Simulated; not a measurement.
# Pd(111) / 4.5 Å / 3 layers Au(111) / 4.5 Å / Pd(111) under bias, part 2 of 2

Does scattering inside the middle film matter for Pd(111) / 4.5 Å / 3 layers Au(111) / 4.5 Å / Pd(111)?

unnamed code; plane-wave DFT, PBE, PAW files; density and current solved under bias between two reservoirs (Landauer), atoms on ideal sites; PAW set soft_1.

So far. Step 2 (With a voltage probe of 25 meV): The biased cycles converged, and the potential of a lead differs from one period to the next by at most 28 meV, within some hundredths of an eV as wanted.

### Step 3. Coherent transport alone

The probe is taken away, which leaves coherent transport: elastic scattering and the film's resonances stay, the loss of phase and energy in the film goes, and states bound in the film are filled by rule, by the side they lie on.

File input.yaml:

```yaml
crystal:
  lattice:
    - [2.7505039575, 0.0, 0.0]
    - [-1.3752519787, 2.3820063004, 0.0]
    - [0.0, 0.0, 73.0920432173]
  atoms:
    - { symbol: Pd, position: [0.0, 0.0, 0.0957696583] }
    - { symbol: Pd, position: [0.3333333333, 0.6666666667, 0.1264949873] }
    - { symbol: Pd, position: [0.6666666667, 0.3333333333, 0.1572203163] }
    - { symbol: Pd, position: [0.0, 0.0, 0.1879456453] }
    - { symbol: Pd, position: [0.3333333333, 0.6666666667, 0.2186709744] }
    - { symbol: Pd, position: [0.6666666667, 0.3333333333, 0.2493963034] }
    - { symbol: Pd, position: [0.0, 0.0, 0.2801216324] }
    - { symbol: Pd, position: [0.3333333333, 0.6666666667, 0.3108469614] }
    - { symbol: Pd, position: [0.6666666667, 0.3333333333, 0.3415722905] }
    - { symbol: Pd, position: [0.0, 0.0, 0.3722976195] }
    - { symbol: Pd, position: [0.3333333333, 0.6666666667, 0.4030229485] }
    - { symbol: Au, position: [0.6666666667, 0.3333333333, 0.4645891574] }
    - { symbol: Au, position: [0.0, 0.0, 0.5] }
    - { symbol: Au, position: [0.3333333333, 0.6666666667, 0.5354108426] }
    - { symbol: Pd, position: [0.0, 0.0, 0.5969770515] }
    - { symbol: Pd, position: [0.3333333333, 0.6666666667, 0.6277023805] }
    - { symbol: Pd, position: [0.6666666667, 0.3333333333, 0.6584277095] }
    - { symbol: Pd, position: [0.0, 0.0, 0.6891530386] }
    - { symbol: Pd, position: [0.3333333333, 0.6666666667, 0.7198783676] }
    - { symbol: Pd, position: [0.6666666667, 0.3333333333, 0.7506036966] }
    - { symbol: Pd, position: [0.0, 0.0, 0.7813290256] }
    - { symbol: Pd, position: [0.3333333333, 0.6666666667, 0.8120543547] }
    - { symbol: Pd, position: [0.6666666667, 0.3333333333, 0.8427796837] }
    - { symbol: Pd, position: [0.0, 0.0, 0.8735050127] }
    - { symbol: Pd, position: [0.3333333333, 0.6666666667, 0.9042303417] }
kpoints:
  mp_grid: { grid: [8, 8, 1] }
hamiltonian:
  xc: pbe
  pseudopotentials: { kind: paw, paw: { folder: soft_1 } }
scf:
  occupations: { method: fermi_dirac, width: 0.1 }
  max_iter: 80
output:
  current_voltage:
    leads: [[4, 5], [18, 19]]
    bias: [0.5]
    kmesh: [16, 16]
    de: 0.036
    electrode_ends: [10, 14]
  write_potential: true
  write_density: true
  volumetric_format: npy
```

Launch:

```sh
$ dft run input.yaml --threads 4 --pin off --max-ram 15360MiB --backend cpu --events-out ev --progress --plain --runs-dir out
```

Numbers of over 12 decimals in the logs are rounded to 6 here.

Output:

```text
[...]
Crystal: 25 atoms, lattice volume = 478.878 Å³
Basis set: ecut = 420 eV, 9371 PW (Γ)
Bands: 272, of which v1, the nominal top of the filled ones, is band 227 counted from 1 (226 counted from 0)
Symmetry: 6 space group operations
[...]
k-points: 10 of 64 (time reversal used)
[...]
SCF iter   1: F=—  HF=-192877.785764 eV  |F-HF|=—  |Δ(HF+E_count)|=         —  Δρ=1.39e-1  dr2=5.12e2  ethr=3.10e-3  ⟨swp⟩=5.6  Hψ=9657  notcnv=0  defer=106
[...]
SCF iter  15: F=-192855.200759 eV  HF=-192855.200759 eV  |F-HF|=4.09e-8  |Δ(HF+E_count)|=   7.74e-9  Δρ=1.45e-6  dr2=4.29e-8  ethr=2.21e-11  ⟨swp⟩=13.3  Hψ=11175  notcnv=0
SCF 1 converged in 15 iterations: F = -192855.200759 eV  dr2 = 4.29e-8
[...]
bias +0 V, iteration  1: dr2 2.44e-1 eV, mean Fermi level 14.4420 eV
bias +0 V, iteration  2: dr2 6.15e-3 eV, mean Fermi level 14.4388 eV
bias +0 V, iteration  3: dr2 3.19e-3 eV, mean Fermi level 14.4432 eV
bias +0 V, iteration  4: dr2 3.43e-4 eV, mean Fermi level 14.4413 eV
bias +0 V, iteration  5: dr2 4.77e-5 eV, mean Fermi level 14.4416 eV
bias +0 V, iteration  6: dr2 9.35e-6 eV, mean Fermi level 14.4417 eV
bias +0 V, iteration  7: dr2 1.37e-6 eV, mean Fermi level 14.4417 eV
bias +0 V, iteration  8: dr2 2.01e-7 eV, mean Fermi level 14.4416 eV
bias +0 V, iteration  9: dr2 3.07e-8 eV, mean Fermi level 14.4416 eV
bias +0.5 V, iteration  1: dr2 3.12e3 eV, mean Fermi level 14.4859 eV
bias +0.5 V, iteration  2: dr2 6.33e2 eV, mean Fermi level 14.4155 eV
bias +0.5 V, iteration  3: dr2 3.40e1 eV, mean Fermi level 14.4549 eV
bias +0.5 V, iteration  4: dr2 3.26e0 eV, mean Fermi level 14.4255 eV
bias +0.5 V, iteration  5: dr2 1.00e-1 eV, mean Fermi level 14.4218 eV
bias +0.5 V, iteration  6: dr2 4.77e-3 eV, mean Fermi level 14.4243 eV
bias +0.5 V, iteration  7: dr2 8.68e-4 eV, mean Fermi level 14.4236 eV
bias +0.5 V, iteration  8: dr2 1.37e-4 eV, mean Fermi level 14.4240 eV
bias +0.5 V, iteration  9: dr2 4.65e-5 eV, mean Fermi level 14.4238 eV
bias +0.5 V, iteration 10: dr2 1.04e-5 eV, mean Fermi level 14.4237 eV
bias +0.5 V, iteration 11: dr2 1.89e-6 eV, mean Fermi level 14.4237 eV
bias +0.5 V, iteration 12: dr2 3.83e-7 eV, mean Fermi level 14.4237 eV
bias +0.5 V, iteration 13: dr2 1.37e-7 eV, mean Fermi level 14.4237 eV
bias +0.5 V, iteration 14: dr2 1.85e-8 eV, mean Fermi level 14.4237 eV
transmission: 144 of 1440 steps passed
transmission: 288 of 1440 steps passed
[...]
transmission: 1440 of 1440 steps passed
[...]
SCF converged after 15 iterations
Free energy (F): -192855.200759 eV
[...]
Internal energy: -192853.804362 eV  (E = F + TS)
E sigma→0 (E₀):  -192854.502561 eV
Entropy (-TS):   -1.396397 eV (-55.856 meV/atom)
Fermi energy:    14.438432 eV
[...]
--- Band table (eV; the first three rows and the last of 10) ---
  k-point 0: bands = [... 223 lower, 13.4677, 13.5839, 13.6926, 13.6926, 13.6926, 13.6926, 13.8204, 13.9341, ... 41 higher]
  k-point 1: bands = [... 223 lower, 13.3618, 13.4886, 13.5071, 13.5071, 13.5326, 13.7145, 13.7145, 13.7905, ... 41 higher]
  k-point 2: bands = [... 223 lower, 13.6433, 13.6433, 13.6972, 13.7668, 13.7668, 13.9016, 13.9476, 13.9758, ... 41 higher]
  k-point 9: bands = [... 223 lower, 14.3912, 14.3912, 17.5877, 17.6043, 18.8284, 18.8434, 19.2581, 19.2581, ... 41 higher]
--- Current–voltage curve ---
[...]
electrodes : end at 29.46 and 43.63 Å
  density    : 304 bands, filled at a thermal energy of 1.000e-1 eV; current at 300 K
[...]
At 0 V the conductance is 2.9499e-6 S, 4.5025e13 S/m².
  At 0.5 V, more electrons lie in bound states, which couple to no lead and are filled by their side, than have moved since 0 V: before a thin film that holds them the field can be low. See output.current_voltage.electrode_ends.
```

It took 7.2 min on 4 threads of Arm Neoverse V1, shared host; peak memory 3.4 GiB; 27 min of CPU time.

Numbers from this step:

```yaml
conductance_at_0_v: 4.50e13 S/m²
conductance_at_0_v_per_cell: 0.03807 G₀
current_at_0p5_v: 1.72e-6 A
voltage_drop_at_0p5_v: 0.4962 V
i_v_at_the_lowest_positive_bias_per_cell: 0.04441 G₀
```

Cell area 6.552 Å². Current through one cell, I against bias:

| bias (V) | current through one cell, I (μA) |
| --- | --- |
| 0.000 | 0 |
| 0.500 | 1.72 |

Curves for up to five of the biases; the window between the two Fermi levels is ±V/2. The transmission per spin, zone mean by energy, zero at the mean Fermi level; read off at these points:

| energy (eV) | 0 V | 0.5 V |
| --- | --- | --- |
| -0.540 | - | 0.0453 |
| -0.504 | - | 0.0385 |
| -0.468 | - | 0.0331 |
| -0.432 | - | 0.0215 |
| -0.396 | - | 0.0285 |
| -0.360 | - | 0.0585 |
| -0.324 | - | 0.0961 |
| -0.288 | 0.0471 | 0.103 |
| -0.252 | 0.0453 | 0.0951 |
| -0.216 | 0.0578 | 0.0622 |
| -0.180 | 0.103 | 0.0530 |
| -0.144 | 0.0526 | 0.0431 |
| -0.108 | 0.0462 | 0.0420 |
| -0.072 | 0.0796 | 0.0531 |
| -0.036 | 0.0416 | 0.0494 |
| 0.000 | 0.0331 | 0.0398 |
| 0.036 | 0.0310 | 0.0369 |
| 0.072 | 0.0290 | 0.0363 |
| 0.108 | 0.0272 | 0.0350 |
| 0.144 | 0.0258 | 0.0315 |
| 0.180 | 0.0253 | 0.0300 |
| 0.216 | 0.0280 | 0.0280 |
| 0.252 | 0.0390 | 0.0262 |
| 0.288 | 0.0485 | 0.0255 |
| 0.324 | - | 0.0259 |
| 0.360 | - | 0.0292 |
| 0.396 | - | 0.0576 |
| 0.432 | - | 0.0526 |
| 0.468 | - | 0.0748 |
| 0.504 | - | 0.0540 |
| 0.540 | - | 0.0426 |

Open channels of the leads at 0 V, zone mean against energy, zero at the Fermi level:

| energy (eV) | channels left | channels right |
| --- | --- | --- |
| -0.288 | 1.95 | 1.95 |
| -0.252 | 1.95 | 1.95 |
| -0.216 | 1.97 | 1.97 |
| -0.180 | 1.92 | 1.92 |
| -0.144 | 1.83 | 1.83 |
| -0.108 | 1.78 | 1.78 |
| -0.072 | 1.59 | 1.59 |
| -0.036 | 1.41 | 1.41 |
| 0.000 | 1.18 | 1.18 |
| 0.036 | 1.11 | 1.11 |
| 0.072 | 0.988 | 0.988 |
| 0.108 | 0.965 | 0.965 |
| 0.144 | 1.01 | 1.01 |
| 0.180 | 0.777 | 0.777 |
| 0.216 | 0.754 | 0.754 |
| 0.252 | 0.602 | 0.602 |
| 0.288 | 0.496 | 0.496 |

Table of Hartree potential energy less that at 0 V, planar mean, 0.5 V by z:

| z (Å) | Hartree potential energy less that at 0 V, planar mean, 0.5 V (eV) |
| --- | --- |
| 0.0 | -0.0213 |
| 2.5 | 0.0935 |
| 5.0 | 0.205 |
| 7.5 | 0.231 |
| 10.0 | 0.232 |
| 12.5 | 0.231 |
| 15.0 | 0.231 |
| 17.5 | 0.230 |
| 20.0 | 0.230 |
| 22.5 | 0.231 |
| 25.0 | 0.231 |
| 27.5 | 0.231 |
| 30.0 | 0.229 |
| 32.5 | 0.126 |
| 35.0 | 0.132 |
| 37.5 | 0.131 |
| 40.0 | 0.102 |
| 42.5 | -0.248 |
| 45.0 | -0.263 |
| 47.5 | -0.267 |
| 50.0 | -0.267 |
| 52.5 | -0.267 |
| 55.0 | -0.267 |
| 57.5 | -0.267 |
| 60.0 | -0.267 |
| 62.5 | -0.267 |
| 65.0 | -0.268 |
| 67.5 | -0.260 |
| 70.0 | -0.163 |
| 72.5 | -0.0484 |

The conductance at 0 V is 4.5e13 S/m², 3.0 % under the 4.6e13 S/m² of the last finished run.

### Step 4. Outcome

| Item | Value |
| --- | --- |
| conductance at 0 V, with the probe | 4.6e13 S/m² |
| current density at 0.5 V, with the probe | 2.37e13 A/m² |
| voltage drop at 0.5 V, with the probe | 0.495 V |

What this shows: With the voltage probe the junction passes 2.4e13 A/m² at 0.5 V and has a conductance of 4.6e13 S/m² at 0 V. With 0.039 G0 per surface cell the junction is in the tunnelling regime. 99.1 % of the bias falls between the cuts in the two leads at 0.5 V, the rest at the reservoirs. On every other k-point the current with the probe differs by up to 58 % (at 0.5 V), so these currents give the order of magnitude alone. On every other k-point the current without the probe differs by up to 71 % (at 0.5 V), so these currents give the order of magnitude alone. With the voltage probe the current at 0.5 V is 0.904 times that of coherent transport alone, a difference no larger than the currents' own change on the half mesh. Spin-orbit coupling is left out, which matters for Au. Au(111) is compressed by 4.6 % in plane to fit Pd(111), at its own atomic volume.

[Logs are printed without paths, hosts, clocks, repeated set-up lines and the standing remarks that a program may print on its own settings, such as how far it seeks lower states.]

[Hosts, paths, dates, database ids (printed as entryN), source tags and the programs' standing remarks are cut or masked in the printed files.]
